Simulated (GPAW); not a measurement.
Two runs on SnI2 (1T monolayer).

The cell holds 3 atoms: 1 Sn and 2 I. Cell: a = 4.389 Å, b = 4.389 Å, c = 14.400 Å, α = 90.0°, β = 90.0°, γ = 120.0°. Vacuum lies along c.

```xyz
3
Lattice="4.3894 0.0000 0.0000 -2.1947 3.8013 0.0000 0.0000 0.0000 14.4000" Properties=species:S:1:pos:R:3
Sn    0.0000    0.0000    7.2000
I     0.0000    2.5342    9.0333
I     2.1947    1.2671    5.3667
```

The structure was relaxed with LDA. The runs that relaxed it are not among those shown. Spin-orbit coupling is left out unless a run names it.

The first (GPAW, one-shot HSE06 on LDA, PAW, 9×9×1 mesh, static) moved the gap on the mesh from 1.87 eV to 2.59 eV.

Q: What gap does the second give (GPAW, G0W0 on LDA, extrapolated in the cutoff, PAW, 9×9×1 mesh, screening to 100 eV, full frequency, Hilbert transform)?

3.30 eV, that is +0.71 eV from the first. The hybrid holds a fixed share of exchange, while G0W0 computes the screening of this system.

These stock PAW sets were not made for GW; the filled d or f shell of I lies in the frozen core, which bears on start and correction.

In the G0W0, extrapolated in the cutoff run levels were corrected at 2 k points alone, so a gap called «on the mesh» is the least over those, and an edge elsewhere would be missed.

Wall times in the study that this comes from, which may hold more runs than are used here (GPAW, SnI2, 3 atoms, k-mesh 9×9×1, cutoff 450 eV), on shared hosts:

| run | level | bands | screening cutoff | frequencies | hardware | wall time |
| --- | --- | --- | --- | --- | --- | --- |
| SCF | LDA | – | – | – | 16 MPI ranks of Arm Neoverse V2 | 5.5 s |
| states at fixed density | LDA | 555 | – | – | 12 MPI ranks of Arm Neoverse V2 | 2.8 min |
| hybrid levels | HSE06 on LDA | – | – | – | 16 MPI ranks of Arm Neoverse V2 | 4.4 s |
| G0W0 | LDA | – | 100 eV | full frequency | 16 MPI ranks of Arm Neoverse V2 | 23 min |

Each time is that of one step. Some steps read the files of earlier runs, which need not all be listed here.

[Paths, hosts, dates, memory and timing lines, banners, echoed tables and standing remarks are left out of the program output.]

[Logs are printed without paths, hosts, clocks, repeated set-up lines and the standing remarks that a program may print on its own settings, such as how far it seeks lower states.]

[Runs of the session that timed out or met a known fault of the program may be left out.]

[Hosts, paths, dates, database ids (printed as entryN), source tags and the programs' standing remarks are cut or masked in the printed files.]
